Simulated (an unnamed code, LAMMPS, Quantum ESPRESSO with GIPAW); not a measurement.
# 31P and 17O NMR of a model of phosphate glass, part 2 of 3

LAMMPS, the unnamed code and Quantum ESPRESSO with GIPAW; PBE.

So far: Making the glass; Relaxing the model.

## Step 3: Electric field gradients

Quadrupolar couplings follow from the ground-state density, with its shape near the nuclei restored by PAW, so they come from a single point.

This step: DFT, PBE, plane waves, PAW, scalar-relativistic, field gradients; PAW set soft_1, on the relaxed atoms.

The input, input.yaml:

```yaml
crystal:
  lattice:
    - [7.94703355, 0.4940861, -0.30347132]
    - [0.4940861, 8.16432367, 0.08372174]
    - [-0.30347132, 0.08372174, 6.96786523]
  atoms:
    - { symbol: P, position: [0.78644739, 0.69753537, 0.57904204] }
    - { symbol: P, position: [0.45140338, 0.46503222, 0.12345034] }
[... 21 atom lines left out ...]
    - { symbol: O, position: [0.40634157, 0.94575374, 0.24814526] }
    - { symbol: O, position: [0.00808915, 0.1548259, 0.0921383] }
    - { symbol: O, position: [0.9045373, 0.81943217, 0.66854206] }
    - { symbol: O, position: [0.85635859, 0.57845379, 0.43920711] }
    - { symbol: O, position: [0.727976, 0.59220014, 0.7559554] }
    - { symbol: O, position: [0.45179894, 0.35039982, 0.95227182] }
  symmetry: { detect: false }
kpoints:
  mp_grid: { grid: [2, 2, 2] }
scf:
  occupations: { method: fixed }
hamiltonian:
  xc: pbe
  pseudopotentials: { kind: paw, frozen_core: stored, paw: { folder: soft_1 } }
output:
  forces: true
  stress: true
  efg: { quadrupole_moments_barn: { Ba: 0.236, Sr: 0.305, O: -0.02558 } }
  write_density: true
  write_potential: true
  elf: true
  volumetric_format: npy
```

On the command line:

```
$ dft run input.yaml --threads 4 --pin off --max-ram 14336MiB --backend cpu --events-out ev --progress --plain --runs-dir out
```

The program printed:

```text
[... set-up, SCF cycles and energies left out ...]
--- PAW observables at the nuclei: V_zz in 10²¹ V/m², potentials from the cell's mean, atoms counted from 1 ---
  atom   1  P  V_zz =    -5.744993   η = 0.5555   by run symmetry: not_imposed
            electrostatic potential = -1487.750977 V   contact ρ = none
  atom   2  P  V_zz =    +8.591768   η = 0.1649   by run symmetry: not_imposed
            electrostatic potential = -1489.359063 V   contact ρ = none
  atom   3  P  V_zz =    +9.650377   η = 0.2290   by run symmetry: not_imposed
            electrostatic potential = -1489.404307 V   contact ρ = none
  atom   4  P  V_zz =    +9.580292   η = 0.1590   by run symmetry: not_imposed
            electrostatic potential = -1489.428956 V   contact ρ = none
  atom   5  P  V_zz =    +8.207975   η = 0.0648   by run symmetry: not_imposed
            electrostatic potential = -1489.201000 V   contact ρ = none
  atom   6  P  V_zz =    -5.654707   η = 0.7014   by run symmetry: not_imposed
            electrostatic potential = -1487.837077 V   contact ρ = none
  atom   7  Ba V_zz =   +19.490645   η = 0.0513   by run symmetry: not_imposed   C_q = +111.2225 MHz
            electrostatic potential = -9620.596631 V   contact ρ = none
  atom   8  Ba V_zz =   -16.235876   η = 0.3002   by run symmetry: not_imposed   C_q = -92.6493 MHz
            electrostatic potential = -9620.844521 V   contact ρ = none
  atom   9  Sr V_zz =    +3.452128   η = 0.4224   by run symmetry: not_imposed   C_q = +25.4590 MHz
            electrostatic potential = -5507.611449 V   contact ρ = none
  atom  10  Sr V_zz =    +7.072990   η = 0.9604   by run symmetry: not_imposed   C_q = +52.1624 MHz
            electrostatic potential = -5507.058493 V   contact ρ = none
  atom  11  O  V_zz =    +8.543498   η = 0.0794   by run symmetry: not_imposed   C_q = -5.2843 MHz
            electrostatic potential = -621.225252 V   contact ρ = none
  atom  12  O  V_zz =   +13.279560   η = 0.4772   by run symmetry: not_imposed   C_q = -8.2137 MHz
            electrostatic potential = -619.276568 V   contact ρ = none
  atom  13  O  V_zz =    +8.713589   η = 0.1127   by run symmetry: not_imposed   C_q = -5.3895 MHz
            electrostatic potential = -621.309426 V   contact ρ = none
  atom  14  O  V_zz =   +13.891504   η = 0.3123   by run symmetry: not_imposed   C_q = -8.5922 MHz
            electrostatic potential = -619.167780 V   contact ρ = none
  atom  15  O  V_zz =    +9.085213   η = 0.1624   by run symmetry: not_imposed   C_q = -5.6194 MHz
            electrostatic potential = -621.119003 V   contact ρ = none
  atom  16  O  V_zz =    +8.954633   η = 0.3522   by run symmetry: not_imposed   C_q = -5.5386 MHz
            electrostatic potential = -621.373835 V   contact ρ = none
  atom  17  O  V_zz =   +12.956373   η = 0.4434   by run symmetry: not_imposed   C_q = -8.0138 MHz
            electrostatic potential = -619.293010 V   contact ρ = none
  atom  18  O  V_zz =    +8.732695   η = 0.3316   by run symmetry: not_imposed   C_q = -5.4014 MHz
            electrostatic potential = -620.576996 V   contact ρ = none
  atom  19  O  V_zz =    +8.666080   η = 0.3502   by run symmetry: not_imposed   C_q = -5.3602 MHz
            electrostatic potential = -621.499891 V   contact ρ = none
  atom  20  O  V_zz =    +8.485628   η = 0.0501   by run symmetry: not_imposed   C_q = -5.2485 MHz
            electrostatic potential = -621.338582 V   contact ρ = none
  atom  21  O  V_zz =    +8.906142   η = 0.0424   by run symmetry: not_imposed   C_q = -5.5086 MHz
            electrostatic potential = -621.391003 V   contact ρ = none
  atom  22  O  V_zz =    +9.368471   η = 0.2077   by run symmetry: not_imposed   C_q = -5.7946 MHz
            electrostatic potential = -621.323679 V   contact ρ = none
  atom  23  O  V_zz =    +9.006519   η = 0.2349   by run symmetry: not_imposed   C_q = -5.5707 MHz
            electrostatic potential = -621.251833 V   contact ρ = none
  atom  24  O  V_zz =    +8.782740   η = 0.2253   by run symmetry: not_imposed   C_q = -5.4323 MHz
            electrostatic potential = -621.217882 V   contact ρ = none
  atom  25  O  V_zz =    +9.082961   η = 0.1274   by run symmetry: not_imposed   C_q = -5.6180 MHz
            electrostatic potential = -621.388592 V   contact ρ = none
  atom  26  O  V_zz =   +13.826370   η = 0.2990   by run symmetry: not_imposed   C_q = -8.5519 MHz
            electrostatic potential = -619.306851 V   contact ρ = none
  atom  27  O  V_zz =    +8.755396   η = 0.0947   by run symmetry: not_imposed   C_q = -5.4154 MHz
            electrostatic potential = -620.675331 V   contact ρ = none
  atom  28  O  V_zz =   +13.879979   η = 0.4449   by run symmetry: not_imposed   C_q = -8.5851 MHz
            electrostatic potential = -618.685140 V   contact ρ = none
  atom  29  O  V_zz =    +9.188288   η = 0.2192   by run symmetry: not_imposed   C_q = -5.6832 MHz
            electrostatic potential = -621.165096 V   contact ρ = none
--- Band table (eV; the first three rows and the last of 8) ---
[...]
```

Run time: 17 s. Hardware: 4 threads of Arm Neoverse V1, shared host; peak memory 1.4 GiB.

The largest coupling is 111.2 MHz, on Ba7 (Ba[6]).

## Step 4: The SCF step for GIPAW

gipaw.x reads the ground state of pw.x, so the SCF is repeated there with files that carry the core reconstruction and a tight threshold.

A patched development version of Quantum ESPRESSO. The PAW files were made with ld1.x from the pslibrary 1.0.0 recipes, with GIPAW reconstruction switched on.

The input, scf.in:

```
&control
  calculation = 'scf'
  prefix = 'x'
  outdir = './tmp/'
  pseudo_dir = './'
/
&system
  ibrav = 0
  nat = 29
  ntyp = 4
  ecutwfc = 50
  ecutrho = 330
  nbnd = 92
  nosym = .true.
/
&electrons
  conv_thr = 1.0d-09
  mixing_beta = 0.7
  electron_maxstep = 100
/
ATOMIC_SPECIES
  P 30.974 P.pbe-n-kjpaw_psl.1.0.0-gipaw.UPF
  Ba 137.327 Ba.pbe-spn-kjpaw_psl.1.0.0-gipaw.UPF
  Sr 87.620 Sr.pbe-spn-kjpaw_psl.1.0.0-gipaw.UPF
  O 15.999 O.pbe-n-kjpaw_psl.1.0.0-gipaw.UPF
CELL_PARAMETERS angstrom
  7.94703355 0.49408610 -0.30347132
  0.49408610 8.16432367 0.08372174
  -0.30347132 0.08372174 6.96786523
ATOMIC_POSITIONS crystal
  P 0.78644739 0.69753537 0.57904204
  P 0.45140338 0.46503222 0.12345034
  P 0.94185922 0.26242571 0.91569289
  P 0.10783010 0.86770260 0.63224189
  P 0.54041540 0.98342331 0.40263469
  P 0.75630539 0.60065428 -0.01246546
  Ba 0.31501421 0.41345008 0.58822314
  Ba 0.56054072 0.02648937 0.93440660
  Sr 0.12496930 0.85028903 0.17436399
  Sr 0.84718121 0.25802344 0.42869624
  O 0.69648701 0.03186156 0.31286333
  O 0.57153173 0.61370557 0.05351787
  O 0.79090452 0.20616404 0.79572314
  O 0.60815561 0.80013387 0.51962141
  O 0.47667450 0.09218832 0.56297878
  O 0.18577176 0.89392440 0.83193514
  O 0.85431997 0.42910828 1.04879613
  O 0.83589340 0.74998947 0.04444381
  O 0.28317606 0.56223638 0.15667884
  O 0.18826202 0.71845535 0.53015826
  O 0.06829481 1.01714823 0.49530207
  O 0.06171454 0.33243886 0.78621769
  O 0.54636221 0.38764371 0.30889122
  O 0.40634157 0.94575374 0.24814526
  O 0.00808915 0.15482590 0.09213830
  O 0.90453730 0.81943217 0.66854206
  O 0.85635859 0.57845379 0.43920711
  O 0.72797600 0.59220014 0.75595540
  O 0.45179894 0.35039982 0.95227182
K_POINTS automatic
  2 2 2 1 1 1
```

On the command line:

```
$ mpirun -np 4 pw.x -nk 2 -in scf.in > scf.out
```

The program printed:

```text
[...]
as large as its charge; the limit is 4.5
     Functions over the limit replaced by smooth ones with the moment of the charge, as mend_augmentation asks: 4
     This moves results (see INPUT_PW). Waves and levels in the save fit builds from 8.0dev_s219 on

     bravais-lattice index     =            0
     lattice parameter (alat)  =      15.0576  a.u.
     unit-cell volume          =    3033.7570 (a.u.)^3
     number of atoms/cell      =           29
     number of atomic types    =            4
     number of electrons       =       184.00
     number of Kohn-Sham states=           92
     kinetic-energy cutoff     =      50.0000  Ry
     charge density cutoff     =     330.0000  Ry
     scf convergence threshold =      1.0E-09
     mixing beta               =       0.7000
     number of iterations used =            8  plain     mixing
     Exchange-correlation= SLA-PW-PBX-PBC
                           (   1   4   3   4   0   0   0)
[...]
P                 5.00    30.97400     P ( 1.00)
     Ba               10.00   137.32700     Ba( 1.00)
     Sr               10.00    87.62000     Sr( 1.00)
     O                 6.00    15.99900     O ( 1.00)

     No symmetry found
[...]
number of k points=     4
[...]
Dense  grid:   307071 G-vectors     FFT dimensions: (  90,  90,  80)

     Smooth grid:   144893 G-vectors     FFT dimensions: (  72,  72,  60)

     Check: negative core charge=   -0.000003

     Initial potential from superposition of free atoms

     starting charge     183.9498, renormalised to     184.0000
     Starting wfcs are  126 randomized atomic wfcs

     Self-consistent Calculation

     iteration #  1     ecut=    50.00 Ry     beta= 0.70
     Davidson diagonalization with overlap
     ethr =  1.00E-02,  avg # of iterations =  2.0

     total energy              =   -2512.51588576 Ry
     estimated scf accuracy    <      10.79545075 Ry

     iteration #  2     ecut=    50.00 Ry     beta= 0.70
     Davidson diagonalization with overlap
     ethr =  5.87E-03,  avg # of iterations =  7.8

     total energy              =   -2518.39705670 Ry
     estimated scf accuracy    <      11.06575307 Ry

     iteration #  3     ecut=    50.00 Ry     beta= 0.70
     Davidson diagonalization with overlap
     ethr =  5.87E-03,  avg # of iterations =  2.0

     total energy              =   -2518.04382138 Ry
     estimated scf accuracy    <       3.15356159 Ry

     iteration #  4     ecut=    50.00 Ry     beta= 0.70
     Davidson diagonalization with overlap
     ethr =  1.71E-03,  avg # of iterations =  5.8

     total energy              =   -2520.23320178 Ry
     estimated scf accuracy    <       0.61975942 Ry

     iteration #  5     ecut=    50.00 Ry     beta= 0.70
     Davidson diagonalization with overlap
     ethr =  3.37E-04,  avg # of iterations =  2.0

     total energy              =   -2520.28776914 Ry
     estimated scf accuracy    <       0.21264894 Ry

     iteration #  6     ecut=    50.00 Ry     beta= 0.70
     Davidson diagonalization with overlap
     ethr =  1.16E-04,  avg # of iterations = 11.0

     total energy              =   -2520.88577200 Ry
     estimated scf accuracy    <       4.76291619 Ry

[...]
total energy              =   -2520.34253855 Ry
[...]
iteration # 34     ecut=    50.00 Ry     beta= 0.70
     Davidson diagonalization with overlap
     ethr =  1.33E-12,  avg # of iterations =  1.0

     total energy              =   -2520.34253855 Ry
     estimated scf accuracy    <          1.6E-09 Ry

     iteration # 35     ecut=    50.00 Ry     beta= 0.70
     Davidson diagonalization with overlap
     ethr =  8.90E-13,  avg # of iterations =  6.0

     total energy              =   -2520.34253855 Ry
     estimated scf accuracy    <          1.1E-09 Ry

     iteration # 36     ecut=    50.00 Ry     beta= 0.70
     Davidson diagonalization with overlap
     ethr =  6.20E-13,  avg # of iterations =  1.0

     End of self-consistent calculation
     [one-electron energies left out]

!    total energy              =   -2520.34253855 Ry
     total all-electron energy =    -52228.318489 Ry
     estimated scf accuracy    <          6.0E-10 Ry

     The total energy is the sum of the following terms:
     one-electron contribution =    -403.78259135 Ry
     hartree contribution      =     304.72305192 Ry
     xc contribution           =    -248.23044833 Ry
     ewald contribution        =    -605.95203839 Ry
     one-center paw contrib.   =   -1567.10051240 Ry

     convergence has been achieved in  36 iterations
[...]
JOB DONE.
```

## Step 5: Shieldings

Linear response to a magnetic field of long wavelength gives the induced current, and from it the shielding tensor of every atom at once.

The input, nmr.in:

```
&inputgipaw
  job = 'nmr'
  prefix = 'x'
  tmp_dir = './tmp/'
  restart_mode = 'from_scratch'
  verbosity = 'low'
  q_gipaw = 0.01
  spline_ps = .true.
  conv_threshold = 1.0d-12
  use_nmr_macroscopic_shape = .false.
  pawproj(1) = .true.
  pawproj(2) = .true.
  pawproj(3) = .true.
  pawproj(4) = .true.
/
```

On the command line:

```
$ mpirun -np 4 gipaw.x -in nmr.in > nmr.out
```

The program printed:

```text
[banner, memory and clock lines left out]
[a note of our patched build left out]

     Parallelizing q-star over 1 images

     IMPORTANT: XC functional enforced from input :
     Exchange-correlation= PBE
                           (   1   4   3   4   0   0   0)
     Any further DFT definition will be discarded
     Please, verify this is what you really want

     In Ba.pbe-spn-kjpaw_psl.1.0.0-gipaw.UPF the largest augmentation function (projectors 4 and 5, L = 2) is 15.9 times
     as large as its charge; the limit is 4.5
     Functions over the limit replaced by smooth ones with the moment of the charge, as in the saved run: 4

     Check: negative core charge=   -0.000003
[...]
projs nearly linearly dependent: l=0  n1,n2= 1, 2  s=  0.99046270
[...]
projs nearly linearly dependent: l=0  n1,n2= 1, 2  s=  0.99266918
[...]
alpha_pv=     64.6571 eV

     spline_ps is .false., expect some extrapolation errors

     q-space interpolation up to    60.00 Rydberg

     GIPAW job: nmr
     NMR macroscopic correction: no
[...]
Computing the magnetic susceptibility     isolve=0    ethr=  0.1000E-11
     Starting from scratch
     k-point #    1 of     4      pool #  1
[...]
End of magnetic susceptibility calculation

     f-sum rule (1st term):
          -185.1865          0.0024          0.0077
             0.0029       -185.1957          0.0119
             0.0072          0.0124       -185.1652

     f-sum rule (2nd term):
            -3.1268         -0.0017         -0.0100
            -0.0017         -3.1186         -0.0114
            -0.0097         -0.0112         -3.1079

     f-sum rule (should be  -188.3201):
          -188.3133          0.0007         -0.0023
             0.0012       -188.3142          0.0005
            -0.0025          0.0012       -188.2732

[... susceptibilities left out ...]
     Contributions to the NMR chemical shifts: -------------------------------

     Macroscopic shape contribution in ppm:                    0.00
             0.0000          0.0000          0.0000
             0.0000          0.0000          0.0000
             0.0000          0.0000          0.0000

     Core contribution in ppm:

     Atom  1  P   pos: (  0.805562  0.769557  0.483728)  core sigma:         908.79
     Atom  2  P   pos: (  0.474340  0.505768  0.095647)  core sigma:         908.79
     Atom  3  P   pos: (  0.920760  0.336910  0.767626)  core sigma:         908.79
     Atom  4  P   pos: (  0.137269  0.902393  0.557883)  core sigma:         908.79
     Atom  5  P   pos: (  0.584628  1.045374  0.341840)  core sigma:         908.79
     Atom  6  P   pos: (  0.792020  0.662207 -0.033394)  core sigma:         908.79
     Atom  7  Ba  pos: (  0.317413  0.449342  0.506726)  core sigma:        6129.78
     Atom  8  Ba  pos: (  0.525110  0.071717  0.796034)  core sigma:        6129.78
     Atom  9  Sr  pos: (  0.170722  0.880803  0.156649)  core sigma:        3441.03
     Atom 10  Sr  pos: (  0.844607  0.321412  0.345325)  core sigma:        3441.03
     Atom 11  O   pos: (  0.684701  0.079121  0.247396)  core sigma:         271.07
     Atom 12  O   pos: (  0.606033  0.664816  0.031481)  core sigma:         271.07
     Atom 13  O   pos: (  0.771286  0.268642  0.667875)  core sigma:         271.07
     Atom 14  O   pos: (  0.636368  0.863002  0.439635)  core sigma:         271.07
     Atom 15  O   pos: (  0.459686  0.129931  0.475119)  core sigma:         271.07
[...]
Atom 29  O   pos: (  0.436061  0.397047  0.819202)  core sigma:         271.07

     Bare contribution in ppm:

     Atom  1  P   pos: (  0.805562  0.769557  0.483728)  bare sigma:         -39.19
[...]
Atom  2  P   pos: (  0.474340  0.505768  0.095647)  bare sigma:         -39.91
[...]
Atom  3  P   pos: (  0.920760  0.336910  0.767626)  bare sigma:         -39.57
[...]
Atom  5  P   pos: (  0.584628  1.045374  0.341840)  Total sigma:         290.52
[...]
P       5    anisotropy:   -149.64    eta:    0.3020
[...]
Atom  6  P   pos: (  0.792020  0.662207 -0.033394)  Total sigma:         312.63
[...]
P       6    anisotropy:    176.77    eta:    0.5523
[...]
Atom  7  Ba  pos: (  0.317413  0.449342  0.506726)  Total sigma:        5303.75
[...]
Ba      7    anisotropy:   -297.72    eta:    0.1792
[...]
Atom  8  Ba  pos: (  0.525110  0.071717  0.796034)  Total sigma:        5275.50
[...]
Ba      8    anisotropy:    306.20    eta:    0.3565
[...]
Atom  9  Sr  pos: (  0.170722  0.880803  0.156649)  Total sigma:        3018.29
[...]
Sr      9    anisotropy:     47.31    eta:    0.9410
[...]
Atom 10  Sr  pos: (  0.844607  0.321412  0.345325)  Total sigma:        3029.34
[...]
Sr     10    anisotropy:    -90.18    eta:    0.9105
[...]
Atom 11  O   pos: (  0.684701  0.079121  0.247396)  Total sigma:          95.64
[...]
O      11    anisotropy:     34.70    eta:    0.0745
[...]
Atom 12  O   pos: (  0.606033  0.664816  0.031481)  Total sigma:         109.55
[...]
O      12    anisotropy:    109.16    eta:    0.0315
[...]
Atom 13  O   pos: (  0.771286  0.268642  0.667875)  Total sigma:          93.72
[...]
O      13    anisotropy:     76.05    eta:    0.2956
[...]
Atom 14  O   pos: (  0.636368  0.863002  0.439635)  Total sigma:         108.89
[...]
O      14    anisotropy:    117.45    eta:    0.1715
[...]
Atom 15  O   pos: (  0.459686  0.129931  0.475119)  Total sigma:          89.02
[...]
O      15    anisotropy:    -76.08    eta:    0.9750
[...]
Atom 16  O   pos: (  0.209025  0.936192  0.729814)  Total sigma:         124.19
[...]
O      16    anisotropy:    113.10    eta:    0.3331
[...]
Atom 17  O   pos: (  0.838719  0.503666  0.889106)  Total sigma:         114.21
[...]
O      17    anisotropy:    109.57    eta:    0.1938
[...]
Atom 18  O   pos: (  0.878490  0.820752  0.014909)  Total sigma:         128.54
[...]
O      18    anisotropy:     53.11    eta:    0.7622
[...]
Atom 19  O   pos: (  0.311321  0.595283  0.132132)  Total sigma:         130.09
[...]
O      19    anisotropy:     97.15    eta:    0.4057
[...]
Atom 20  O   pos: (  0.212121  0.753387  0.463983)  Total sigma:          89.79
[...]
O      20    anisotropy:    110.68    eta:    0.3476
[...]
Atom 21  O   pos: (  0.112321  1.051628  0.441210)  Total sigma:         112.42
[...]
O      21    anisotropy:     69.68    eta:    0.6270
[...]
Atom 22  O   pos: (  0.052221  0.352711  0.688661)  Total sigma:         113.17
[...]
O      22    anisotropy:    159.77    eta:    0.2763
[...]
Atom 23  O   pos: (  0.557186  0.434311  0.253379)  Total sigma:         100.13
[...]
O      23    anisotropy:    -55.71    eta:    0.9747
[...]
Atom 24  O   pos: (  0.454457  0.996840  0.211455)  Total sigma:          97.91
[...]
O      24    anisotropy:     39.47    eta:    0.4702
[...]
Atom 25  O   pos: (  0.014159  0.160107  0.081890)  Total sigma:         120.11
[...]
O      25    anisotropy:     87.25    eta:    0.5004
[...]
Atom 26  O   pos: (  0.927488  0.902718  0.558776)  Total sigma:         106.85
[...]
O      26    anisotropy:     81.95    eta:    0.1933
[...]
Atom 27  O   pos: (  0.873229  0.650410  0.357534)  Total sigma:         134.35
[...]
O      27    anisotropy:     70.01    eta:    0.6761
[...]
Atom 28  O   pos: (  0.733976  0.659862  0.639552)  Total sigma:         120.18
[...]
O      28    anisotropy:     91.01    eta:    0.2343
[...]
Atom 29  O   pos: (  0.436061  0.397047  0.819202)  Total sigma:          79.91
[...]
O      29    anisotropy:     85.21    eta:    0.9235
[...]
```

This build of gipaw.x prints that it isn't audited and that its numbers are no references by themselves.

The f-sum rule, a check on cutoff and mesh, is missed by at most 0.047 electrons on its diagonal, or 0.002 an atom.

(Part 2 of 3 ends here.)

[Banner, clock, file and message-heading lines were taken out of the pw.x and gipaw.x logs.]

[Logs are printed without paths, hosts, clocks, repeated set-up lines and the standing remarks that a program may print on its own settings, such as how far it seeks lower states.]

[Hosts, paths, dates, database ids (printed as entryN), source tags and the programs' standing remarks are cut or masked in the printed files.]

[Where a shifted k mesh is named, it is that of the shielding runs; field gradients and relaxations by the unnamed code can have run on the unshifted mesh.]

[This study's Quantum ESPRESSO runs used a patched development version (8.0dev).]
